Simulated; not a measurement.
# Y on Ir(100): change of the work function, part 3 of 5

Wanted: Δφ(θ) for Y/Ir(100), starting from the bridge site.

Plane-wave DFT, PBE-D3(BJ), built-in PAW.

So far, work function, upper face (eV): step 2 (the clean slab) 5.55; step 3 (17 atoms, coverage 0.25 ML, cell 2x2) 2.26.

**4. The covered slab, coverage 0.5 ML**

System of this step: YIr8 (Y/Ir(100)). The cell holds 18 atoms: 16 Ir and 2 Y. Cell: a = 5.431 Å, b = 5.431 Å, c = 26.906 Å, α = 90.0°, β = 90.0°, γ = 90.0°. Vacuum lies along c.

Another coverage, to see how the dipoles act on each other as their distance changes.

Contents of input.yaml:

```yaml
crystal:
  lattice:
    - [5.4305800796, 0.0, 0.0]
    - [0.0, 5.4305800796, 0.0]
    - [0.0, 0.0, 26.9064714726]
  atoms:
    - { symbol: Ir, position: [0.25, 0.25, 0.3344920202] }
    - { symbol: Ir, position: [0.0, 0.0, 0.4058503179] }
    - { symbol: Ir, position: [0.25, 0.25, 0.478021903] }
    - { symbol: Ir, position: [0.0, 0.0, 0.546601294] }
    - { symbol: Ir, position: [0.25, 0.75, 0.3344920202] }
    - { symbol: Ir, position: [0.0, 0.5, 0.4058503179] }
    - { symbol: Ir, position: [0.25, 0.75, 0.478021903] }
    - { symbol: Ir, position: [0.0, 0.5, 0.546601294] }
    - { symbol: Ir, position: [0.75, 0.25, 0.3344920202] }
    - { symbol: Ir, position: [0.5, 0.0, 0.4058503179] }
    - { symbol: Ir, position: [0.75, 0.25, 0.478021903] }
    - { symbol: Ir, position: [0.5, 0.0, 0.546601294] }
    - { symbol: Ir, position: [0.75, 0.75, 0.3344920202] }
    - { symbol: Ir, position: [0.5, 0.5, 0.4058503179] }
    - { symbol: Ir, position: [0.75, 0.75, 0.478021903] }
    - { symbol: Ir, position: [0.5, 0.5, 0.546601294] }
    - { symbol: "Y", position: [0.25, 0.0, 0.6655079798] }
    - { symbol: "Y", position: [0.75, 0.5, 0.6655079798] }
kpoints:
  mp_grid: { grid: [6, 6, 1] }
hamiltonian:
  xc: pbe
  dispersion: d3bj
scf:
  occupations: { method: fermi_dirac, width: 0.1 }
  convergence: { dr2_threshold: 1.0e-08 }
efield:
  axis: 3
  dipole_correction: true
  ramp_position: 0.97
  ramp_width: 0.06
relax:
  f_tol: 0.02
  max_steps: 60
  constraints: [{ sites: [0, 1, 4, 5, 8, 9, 12, 13] }]
output:
  bader: true
  dos: { projected: true, e_range: [-8, 4] }
  write_potential: true
  write_density: true
  volumetric_format: npy
```

Command:

```console
$ dft run input.yaml --threads 4 --pin off --max-ram 12288MiB --backend cpu --events-out ev --progress --plain --runs-dir out
```

Numbers of over 12 decimals in the logs are rounded to 6 here.

Output:

```text
[...]
Crystal: 18 atoms, lattice volume = 793.504 Å³
Basis set: ecut = 420 eV, 15485 PW (Γ), exchange–correlation on 80×80×360 points (8 copies of the dense FFT grid, shifted against one another)
Bands: 177, of which v1, the nominal top of the filled ones, is band 147 counted from 1 (146 counted from 0)
Symmetry: 8 space group operations
[...]
k-points: 16 of 36
[...]
SCF iter   1: F=—  HF=-198661.080742 eV  |F-HF|=—  |Δ(HF+E_count)|=         —  Δρ=5.63e-3  dr2=1.40e0  ethr=1.77e-3  p=0.280 e·Å  D=6.37e-2 V/Å  ΔV_dip=-1.72 eV  dr2_dipole=1.98e-3  V_vac-E_F(+/−)=3.47/5.18 eV  ⟨swp⟩=8.1  Hψ=11634  notcnv=0  defer=1
[...]
SCF iter  11: F=-198661.042628 eV  HF=-198661.042628 eV  |F-HF|=7.77e-9  |Δ(HF+E_count)|=   2.71e-8  Δρ=2.67e-7  dr2=1.67e-9  ethr=3.40e-12  p=0.366 e·Å  D=8.35e-2 V/Å  ΔV_dip=-2.25 eV  dr2_dipole=1.68e-10  V_vac-E_F(+/−)=3.33/5.58 eV  ⟨swp⟩=10.5  Hψ=18711  notcnv=0
SCF 1 converged in 11 iterations: F = -198661.042628 eV  dr2 = 1.67e-9
[...]
relax step   1: F+E_penalty+E_count = -198661.04262824 eV  Δ(F+E_penalty+E_count) = +0.000e0 eV  max|allowed force component| = 2.267e0 eV/Å  Δτ_max = 0.0000 Å  (11 SCF iters, accepted)
[...]
SCF iter  11: F=-198662.260449 eV  HF=-198662.260449 eV  |F-HF|=7.28e-9  |Δ(HF+E_count)|=   9.56e-8  Δρ=5.59e-7  dr2=5.09e-9  ethr=1.35e-12  p=0.354 e·Å  D=8.07e-2 V/Å  ΔV_dip=-2.17 eV  dr2_dipole=2.29e-12  V_vac-E_F(+/−)=3.41/5.58 eV  ⟨swp⟩=12.2  Hψ=20694  notcnv=0
SCF 2 converged in 11 iterations: F = -198662.260449 eV  dr2 = 5.09e-9
relax step   2: F+E_penalty+E_count = -198662.26044935 eV  Δ(F+E_penalty+E_count) = -1.218e0 eV  max|allowed force component| = 2.459e0 eV/Å  Δτ_max = 0.1950 Å  (11 SCF iters, accepted)
[...]
SCF iter  11: F=-198663.352135 eV  HF=-198663.352135 eV  |F-HF|=2.04e-8  |Δ(HF+E_count)|=   8.17e-8  Δρ=5.80e-7  dr2=5.51e-9  ethr=1.00e-12  p=0.346 e·Å  D=7.89e-2 V/Å  ΔV_dip=-2.12 eV  dr2_dipole=2.86e-10  V_vac-E_F(+/−)=3.45/5.57 eV  ⟨swp⟩=13.9  Hψ=20743  notcnv=0
SCF 3 converged in 11 iterations: F = -198663.352135 eV  dr2 = 5.51e-9
relax step   3: F+E_penalty+E_count = -198663.35213493 eV  Δ(F+E_penalty+E_count) = -1.092e0 eV  max|allowed force component| = 2.293e0 eV/Å  Δτ_max = 0.1933 Å  (11 SCF iters, accepted)
[...]
relax step   4: F+E_penalty+E_count = -198664.15216542 eV  Δ(F+E_penalty+E_count) = -8.000e-1 eV  max|allowed force component| = 1.598e0 eV/Å  Δτ_max = 0.1922 Å  (11 SCF iters, accepted)
[...]
relax step   5: F+E_penalty+E_count = -198664.62994553 eV  Δ(F+E_penalty+E_count) = -4.778e-1 eV  max|allowed force component| = 8.519e-1 eV/Å  Δτ_max = 0.2000 Å  (11 SCF iters, accepted)
[...]
relax step   6: F+E_penalty+E_count = -198664.77610938 eV  Δ(F+E_penalty+E_count) = -1.462e-1 eV  max|allowed force component| = 1.549e-1 eV/Å  Δτ_max = 0.1727 Å  (12 SCF iters, accepted)
[...]
relax step   7: F+E_penalty+E_count = -198664.77998426 eV  Δ(F+E_penalty+E_count) = -3.875e-3 eV  max|allowed force component| = 6.183e-2 eV/Å  Δτ_max = 0.0156 Å  (10 SCF iters, accepted)
SCF iter   1: F=—  HF=-198664.781679 eV  |F-HF|=—  |Δ(HF+E_count)|=         —  Δρ=2.10e-4  dr2=7.54e-4  ethr=8.62e-6  p=0.371 e·Å  D=8.47e-2 V/Å  ΔV_dip=-2.28 eV  dr2_dipole=2.81e-4  V_vac-E_F(+/−)=3.23/5.51 eV  ⟨swp⟩=2.1  Hψ=4671  notcnv=0  defer=2
[...]
SCF iter   7: F=-198664.780768 eV  HF=-198664.780768 eV  |F-HF|=3.09e-9  |Δ(HF+E_count)|=   2.47e-8  Δρ=5.45e-7  dr2=8.73e-9  ethr=3.40e-12  p=0.372 e·Å  D=8.48e-2 V/Å  ΔV_dip=-2.28 eV  dr2_dipole=1.91e-10  V_vac-E_F(+/−)=3.23/5.51 eV  ⟨swp⟩=12.6  Hψ=20341  notcnv=0
SCF 8 converged in 7 iterations: F = -198664.780768 eV  dr2 = 8.73e-9
relax step   8: F+E_penalty+E_count = -198664.78076836 eV  Δ(F+E_penalty+E_count) = -7.841e-4 eV  max|allowed force component| = 3.029e-3 eV/Å  Δτ_max = 0.0039 Å  (7 SCF iters, accepted)
[...]
SCF converged after 7 iterations
Free energy (F): -198664.780768 eV
[...]
Internal energy: -198664.049013 eV  (E = F + TS)
E sigma→0 (E₀):  -198664.414891 eV
Entropy (-TS):   -0.731755 eV (-40.653 meV/atom)
Fermi energy:    5.403044 eV
Dipole field:    D = 0.084790 V/Å  (p = 0.371820 e·Å, saw-weighted, corrected)
Work function:   Φ+ = 3.2334 eV   Φ− = 5.5148 eV
[...]
--- Forces (eV/Å), atoms counted from 1 ---
  atom   1  Ir     0.00000000     0.06602316     0.80563827
  atom   2  Ir    -0.07287877     0.00000000    -0.80160828
  atom   3  Ir     0.00000000    -0.00046890    -0.00219962
  atom   4  Ir     0.00071682     0.00000000    -0.00302880
  atom   5  Ir     0.00000000    -0.06602316     0.80563827
  atom   6  Ir     0.07287877     0.00000000    -0.80160828
  atom   7  Ir     0.00000000     0.00046890    -0.00219962
  atom   8  Ir    -0.00071682    -0.00000000    -0.00302880
  atom   9  Ir     0.00000000    -0.06602316     0.80563827
  atom  10  Ir     0.07287877     0.00000000    -0.80160828
  atom  11  Ir     0.00000000     0.00046890    -0.00219962
  atom  12  Ir    -0.00071682    -0.00000000    -0.00302880
  atom  13  Ir     0.00000000     0.06602316     0.80563827
  atom  14  Ir    -0.07287877     0.00000000    -0.80160828
  atom  15  Ir     0.00000000    -0.00046890    -0.00219962
  atom  16  Ir     0.00071682     0.00000000    -0.00302880
  atom  17  Y      0.00000000     0.00000000     0.00237945
  atom  18  Y      0.00000000     0.00000000     0.00237945
  max |Σ_I F_I| component: 3.48e-5 eV/Å
--- Band table (eV; the first three rows and the last of 16) ---
  k-point 0: bands = [... 143 lower, 5.6224, 5.7203, 5.7468, 5.8907, 6.0749, 6.1301, 6.1597, 6.1801, ... 26 higher]
  k-point 1: bands = [... 143 lower, 5.5539, 5.6219, 5.6324, 5.7648, 5.8551, 5.8632, 6.0019, 6.0752, ... 26 higher]
  k-point 2: bands = [... 143 lower, 5.2908, 5.3726, 5.4466, 5.4513, 5.5428, 5.6690, 5.7022, 5.8035, ... 26 higher]
  k-point 15: bands = [... 143 lower, 4.1344, 4.7039, 4.7039, 4.7103, 4.7103, 4.8824, 4.8824, 4.9466, ... 26 higher]
--- Relaxed structure (8 steps of the walk, 8 accepted, 0 SCFs on fresh bases) ---
  F+E_penalty+E_count = -198664.78076836 eV   max|allowed force component| = 3.029e-3 eV/Å
  atoms:
    - { symbol: Ir, position: [0.25, 0.25, 0.3344920202] }
    - { symbol: Ir, position: [0.0, 0.0, 0.405850] }
    - { symbol: Ir, position: [0.25, 0.246636, 0.477667] }
    - { symbol: Ir, position: [-0.00640141, 0, 0.548118] }
    - { symbol: Ir, position: [0.25, 0.750000, 0.3344920202] }
    - { symbol: Ir, position: [0.0, 0.5, 0.405850] }
    - { symbol: Ir, position: [0.25, 0.753364, 0.477667] }
    - { symbol: Ir, position: [0.00640141, 0.5, 0.548118] }
    - { symbol: Ir, position: [0.750000, 0.25, 0.3344920202] }
    - { symbol: Ir, position: [0.5, 0.0, 0.405850] }
    - { symbol: Ir, position: [0.750000, 0.253364, 0.477667] }
    - { symbol: Ir, position: [0.506401, 0, 0.548118] }
    - { symbol: Ir, position: [0.750000, 0.750000, 0.3344920202] }
    - { symbol: Ir, position: [0.5, 0.5, 0.405850] }
    - { symbol: Ir, position: [0.750000, 0.746636, 0.477667] }
    - { symbol: Ir, position: [0.493599, 0.5, 0.548118] }
    - { symbol: Y, position: [0.25, 0.0, 0.630541] }
    - { symbol: Y, position: [0.750000, 0.5, 0.630541] }
--- Bader charges: 18 sites ---
  site symbol  charge [e]  shift [e]
     0     Ir     -0.0635     0.0000
     1     Ir      0.0617     0.0000
     2     Ir      0.0208     0.0000
     3     Ir     -0.5195     0.0001
     4     Ir     -0.0635     0.0000
     5     Ir      0.0617     0.0000
     6     Ir      0.0207     0.0000
     7     Ir     -0.5196     0.0001
     8     Ir     -0.0635     0.0000
     9     Ir      0.0617     0.0000
    10     Ir      0.0208     0.0000
    11     Ir     -0.5196     0.0001
    12     Ir     -0.0635     0.0000
    13     Ir      0.0617     0.0000
    14     Ir      0.0207     0.0000
    15     Ir     -0.5195     0.0001
    16      Y      1.0011     0.0001
    17      Y      1.0011     0.0001
  estimated error of the sums over rays = 5.7e-4 e
```

It took 12 min on 4 threads of Arm Neoverse V1, shared host; peak memory 4 GiB.

Step by step:

| step | energy less that of the first step (eV) | largest force component (eV/Å) |
| --- | --- | --- |
| 1 | 0.0000 | 2.2669 |
| 2 | -1.2178 | 2.4593 |
| 3 | -2.3095 | 2.2930 |
| 4 | -3.1095 | 1.5981 |
| 5 | -3.5873 | 0.8519 |
| 6 | -3.7335 | 0.1549 |
| 7 | -3.7374 | 0.0618 |
| 8 | -3.7381 | 0.0030 |

Forces are held to the 8 operations that the run works with; a distortion that breaks them can't arise in this run.

The atoms that moved most (Å):

| atom | dx | dy | dz | length |
| --- | --- | --- | --- | --- |
| Y18 | 0.000 | 0.000 | -0.941 | 0.941 |
| Y17 | 0.000 | 0.000 | -0.941 | 0.941 |
| Ir12 | 0.035 | 0.000 | 0.041 | 0.054 |
| Ir4 | -0.035 | 0.000 | 0.041 | 0.054 |
| Ir8 | 0.035 | 0.000 | 0.041 | 0.054 |
| Ir16 | -0.035 | 0.000 | 0.041 | 0.054 |
| Ir7 | 0.000 | 0.018 | -0.010 | 0.021 |
| Ir11 | 0.000 | 0.018 | -0.010 | 0.021 |

Final coordinates:

```cif
data_structure
_symmetry_space_group_name_H-M 'P 1'
_symmetry_Int_Tables_number 1
_cell_length_a 5.4306
_cell_length_b 5.4306
_cell_length_c 26.9065
_cell_angle_alpha 90.000
_cell_angle_beta 90.000
_cell_angle_gamma 90.000
_cell_volume 793.50
loop_
_atom_site_label
_atom_site_type_symbol
_atom_site_fract_x
_atom_site_fract_y
_atom_site_fract_z
_atom_site_occupancy
Ir1 Ir 0.25000 0.25000 0.33449 1
Ir2 Ir 0.00000 0.00000 0.40585 1
Ir3 Ir 0.25000 0.24664 0.47767 1
Ir4 Ir 0.99360 0.00000 0.54812 1
Ir5 Ir 0.25000 0.75000 0.33449 1
Ir6 Ir 0.00000 0.50000 0.40585 1
Ir7 Ir 0.25000 0.75336 0.47767 1
Ir8 Ir 0.00640 0.50000 0.54812 1
Ir9 Ir 0.75000 0.25000 0.33449 1
Ir10 Ir 0.50000 0.00000 0.40585 1
Ir11 Ir 0.75000 0.25336 0.47767 1
Ir12 Ir 0.50640 0.00000 0.54812 1
Ir13 Ir 0.75000 0.75000 0.33449 1
Ir14 Ir 0.50000 0.50000 0.40585 1
Ir15 Ir 0.75000 0.74664 0.47767 1
Ir16 Ir 0.49360 0.50000 0.54812 1
Y17 Y 0.25000 0.00000 0.63054 1
Y18 Y 0.75000 0.50000 0.63054 1
```

This step gave:

- energy at zero smearing: -198664.4149 eV
- work function, upper face: 3.233 eV
- work function, lower face: 5.515 eV
- dipole along the normal: 0.3718 e·Å
- step between the vacuum levels: -2.281 eV

Running mean over 1.92 Å of the planar mean; the ramp of the sawtooth is left out. The electron's electrostatic potential energy less the Fermi level by z:

| z (Å) | electron's electrostatic potential energy less the Fermi level (eV) |
| --- | --- |
| 3.5 | 5.51 |
| 4.0 | 5.51 |
| 4.5 | 5.51 |
| 5.0 | 5.51 |
| 5.5 | 5.50 |
| 6.0 | 5.46 |
| 6.5 | 5.30 |
| 7.0 | 4.70 |
| 7.5 | 2.21 |
| 8.0 | -3.51 |
| 8.5 | -9.50 |
| 9.0 | -12.3 |
| 9.5 | -12.9 |
| 10.0 | -13.2 |
| 10.5 | -13.3 |
| 11.0 | -13.4 |
| 11.5 | -13.4 |
| 12.0 | -13.4 |
| 12.5 | -13.4 |
| 13.0 | -13.6 |
| 13.5 | -13.6 |
| 14.0 | -13.6 |
| 14.5 | -13.1 |
| 15.0 | -12.0 |
| 15.5 | -8.99 |
| 16.0 | -6.01 |
| 16.5 | -5.47 |
| 17.0 | -6.15 |
| 17.5 | -5.20 |
| 18.0 | -2.40 |
| 18.5 | 0.491 |
| 19.0 | 2.08 |
| 19.5 | 2.74 |
| 20.0 | 3.03 |
| 20.5 | 3.15 |
| 21.0 | 3.20 |
| 21.5 | 3.22 |
| 22.0 | 3.23 |
| 22.5 | 3.23 |
| 23.0 | 3.23 |
| 23.5 | 3.23 |

The density of states has structure finer than the step of the table below, so its rows give means over 0.25 eV, whole bins alone (the curve runs from -8 to 1.98 eV). Peaks (eV: height): -5.440: 37.3, -5.260: 31.8, -3.550: 39.9, -3.340: 43.3, -3.100: 45.2, -2.080: 36.1, 0.840: 33.3.

Table of density of states by energy, zero at the Fermi level; means over each step:

energy (eV), density of states (states/eV a cell) and a bar from the least value:
```
    -7.75        3.1 
    -7.50        6.9 ####
    -7.25       10.6 ########
    -7.00       10.0 #######
    -6.75       15.7 ##############
    -6.50       16.7 ###############
    -6.25       19.0 #################
    -6.00       17.5 ################
    -5.75       17.0 ###############
    -5.50       17.4 ################
    -5.25       13.4 ###########
    -5.00       14.7 #############
    -4.75       15.3 #############
    -4.50       18.6 #################
    -4.25       20.2 ###################
    -4.00       18.0 ################
    -3.75       18.5 #################
    -3.50       28.8 ############################
    -3.25       30.5 ##############################
    -3.00       25.3 ########################
    -2.75       15.6 ##############
    -2.50       18.9 #################
    -2.25       23.5 ######################
    -2.00       27.0 ##########################
    -1.75       21.0 ####################
    -1.50       25.3 ########################
    -1.25       20.5 ###################
    -1.00       16.6 ###############
    -0.75       23.4 ######################
    -0.50       21.6 ####################
    -0.25       21.7 ####################
     0.00       23.9 #######################
     0.25       18.7 #################
     0.50       17.6 ################
     0.75       26.5 ##########################
     1.00       21.6 ####################
     1.25       16.5 ###############
     1.50       14.9 #############
     1.75       12.3 ##########
```

Projected DOS per atom over height of the atomic layer and energy from the Fermi level. Layers: Ir4 Ir4 Ir4 Ir4 Y2 from below.

Ten even steps from '0' (0.02 states/eV) to '9' (2.15 states/eV), each cell a mean:
```
11129
33339
67635
44435
75445
84454
74332
64574
94473
74473
52372
88781
55671
45550
45450
44440
34430
47640
26730
14520
13410
01100
```
Columns: height of the atomic layer (Å) from 9 to 17.0 (not evenly spaced); rows upwards: energy from the Fermi level (eV) from -7.96 to 1.95.

The relaxation took 8 steps and lowered the energy by 3.7 eV; the largest force on the free atoms ends at 0.0030 eV/Å.

The covered face has 3.23 eV, -2.32 eV against the clean one; the bare back face has moved by -0.05 eV, a measure of how thin the slab is.

**5. Work function against coverage**

This step: plane-wave DFT, PBE-D3(BJ), built-in PAW; work function against coverage.

The runs are now put side by side.

Numbers from this step:

* work function of the clean face: 5.550 eV
* largest change of the work function: -3.287 eV

Work function of the covered face against coverage:

| coverage (adsorbates/nm²) | work function of the covered face (eV) |
| --- | --- |
| 0.00 | 5.55 |
| 3.39 | 2.26 |
| 6.78 | 3.23 |

The dipole per adsorbate comes from the change of the cell's dipole. Coverage, by row:

| coverage (1/nm²) | coverage (ML) | work function (eV) | change (eV) | dipole per adsorbate, positive end outwards (debye) | mean height of the added atoms over the highest substrate atom (Å) |
| --- | --- | --- | --- | --- | --- |
| 3.391 | 0.25 | 2.263 | -3.287 | 2.566 | 2.064 |
| 6.782 | 0.5 | 3.233 | -2.317 | 0.888 | 2.218 |

**6. The slab at 0.25 ML, atoms frozen**

This step: plane-wave DFT, PBE-D3(BJ), built-in PAW.

System of this step: YIr16 (Y/Ir(100)). The cell holds 17 atoms: 16 Ir and 1 Y. Its edges and angles: a = 5.431 Å, b = 5.431 Å, c = 26.906 Å, α = 90.0°, β = 90.0°, γ = 90.0°. Vacuum lies along c.

To see where the charge goes, the covered slab, the bare substrate and the adsorbate layer are each run at the same frozen positions and on the same grid.

Contents of input.yaml:

```yaml
crystal:
  lattice:
    - [5.4305800796, 0.0, 0.0]
    - [0.0, 5.4305800796, 0.0]
    - [0.0, 0.0, 26.9064714726]
  atoms:
    - { symbol: Ir, position: [0.25, 0.25, 0.3344920202] }
    - { symbol: Ir, position: [0.0, 0.0, 0.4058503179] }
    - { symbol: Ir, position: [0.25, 0.2531409209, 0.4788203427] }
    - { symbol: Ir, position: [-0.0075614279, 0.0, 0.5460198793] }
    - { symbol: Ir, position: [0.25, 0.75, 0.3344920202] }
    - { symbol: Ir, position: [0.0, 0.5, 0.4058503179] }
    - { symbol: Ir, position: [0.25, 0.7468590791, 0.4788203427] }
    - { symbol: Ir, position: [0.0012515569, 0.5, 0.5494304995] }
    - { symbol: Ir, position: [0.75, 0.25, 0.3344920202] }
    - { symbol: Ir, position: [0.5, 0.0, 0.4058503179] }
    - { symbol: Ir, position: [0.75, 0.2568174934, 0.4774489104] }
    - { symbol: Ir, position: [0.5075614279, 0.0, 0.5460198793] }
    - { symbol: Ir, position: [0.75, 0.75, 0.3344920202] }
    - { symbol: Ir, position: [0.5, 0.5, 0.4058503179] }
    - { symbol: Ir, position: [0.75, 0.7431825066, 0.4774489104] }
    - { symbol: Ir, position: [0.4987484431, 0.5, 0.5494304995] }
    - { symbol: "Y", position: [0.25, 0.0, 0.626135826] }
kpoints:
  mp_grid: { grid: [6, 6, 1] }
hamiltonian:
  xc: pbe
  dispersion: d3bj
scf:
  occupations: { method: fermi_dirac, width: 0.1 }
  convergence: { dr2_threshold: 1.0e-08 }
efield:
  axis: 3
  dipole_correction: true
  ramp_position: 0.97
  ramp_width: 0.06
output:
  write_potential: true
  write_density: true
  volumetric_format: npy
```

Output:

```text
[...]
Crystal: 17 atoms, lattice volume = 793.504 Å³
Basis set: ecut = 420 eV, 15485 PW (Γ)
Bands: 170, of which v1, the nominal top of the filled ones, is band 142 counted from 1 (141 counted from 0)
Symmetry: 4 space group operations
[...]
k-points: 16 of 36
[...]
SCF iter   1: F=—  HF=-194813.962592 eV  |F-HF|=—  |Δ(HF+E_count)|=         —  Δρ=8.17e-3  dr2=6.25e0  ethr=1.77e-3  p=0.470 e·Å  D=1.07e-1 V/Å  ΔV_dip=-2.88 eV  dr2_dipole=1.21e0  V_vac-E_F(+/−)=2.33/5.21 eV  ⟨swp⟩=7.7  Hψ=11190  notcnv=0  defer=8
[...]
SCF iter  11: F=-194813.829208 eV  HF=-194813.829208 eV  |F-HF|=1.43e-9  |Δ(HF+E_count)|=   2.43e-8  Δρ=3.23e-7  dr2=2.03e-9  ethr=3.53e-12  p=0.536 e·Å  D=1.22e-1 V/Å  ΔV_dip=-3.29 eV  dr2_dipole=2.02e-10  V_vac-E_F(+/−)=2.26/5.55 eV  ⟨swp⟩=18.6  Hψ=7535  notcnv=0
SCF 1 converged in 11 iterations: F = -194813.829208 eV  dr2 = 2.03e-9
[...]
SCF converged after 11 iterations
Free energy (F): -194813.829208 eV
[...]
Internal energy: -194813.130963 eV  (E = F + TS)
E sigma→0 (E₀):  -194813.480086 eV
Entropy (-TS):   -0.698245 eV (-41.073 meV/atom)
Fermi energy:    5.127199 eV
Dipole field:    D = 0.122280 V/Å  (p = 0.536222 e·Å, saw-weighted, corrected)
Work function:   Φ+ = 2.2638 eV   Φ− = 5.5539 eV
[...]
--- Band table (eV; the first three rows and the last of 16) ---
  k-point 0: bands = [... 138 lower, 5.3989, 5.6290, 5.7393, 5.7934, 5.7944, 5.8364, 5.9020, 5.9038, ... 24 higher]
  k-point 1: bands = [... 138 lower, 5.3583, 5.3995, 5.4934, 5.5078, 5.5422, 5.6248, 5.6396, 5.7593, ... 24 higher]
  k-point 2: bands = [... 138 lower, 4.9310, 5.0784, 5.1683, 5.2984, 5.3560, 5.4798, 5.5093, 5.7450, ... 24 higher]
  k-point 15: bands = [... 138 lower, 3.9079, 3.9165, 4.4724, 4.6099, 4.6423, 4.6997, 4.7577, 4.7665, ... 24 higher]
```

The job ended after 1.7 min (4 threads; peak memory 3.8 GiB).

Numbers from this step:

```
energy at zero smearing        : -194813.4801 eV
work function, upper face      : 2.264 eV
work function, lower face      : 5.554 eV
dipole along the normal        : 0.5362 e·Å
step between the vacuum levels : -3.290 eV
```

The work function of the upper face is 2.26 eV.

(Continued in part 4 of 5.)

[Logs are printed without paths, hosts, clocks, repeated set-up lines and the standing remarks that a program may print on its own settings, such as how far it seeks lower states.]

[Hosts, paths, dates, database ids (printed as entryN), source tags and the programs' standing remarks are cut or masked in the printed files.]

[Maps of the electrostatic potential energy from the program leave out the sawtooth potential of an applied field or a dipole correction, so their vacuum need not be flat; planar profiles and work functions include it.]

[The density of states shown here was stored with 400 of the rows of the run's finer table, so its peaks can read low, often by over a quarter, or be missed, and its means over a window can be off by a tenth or more.]
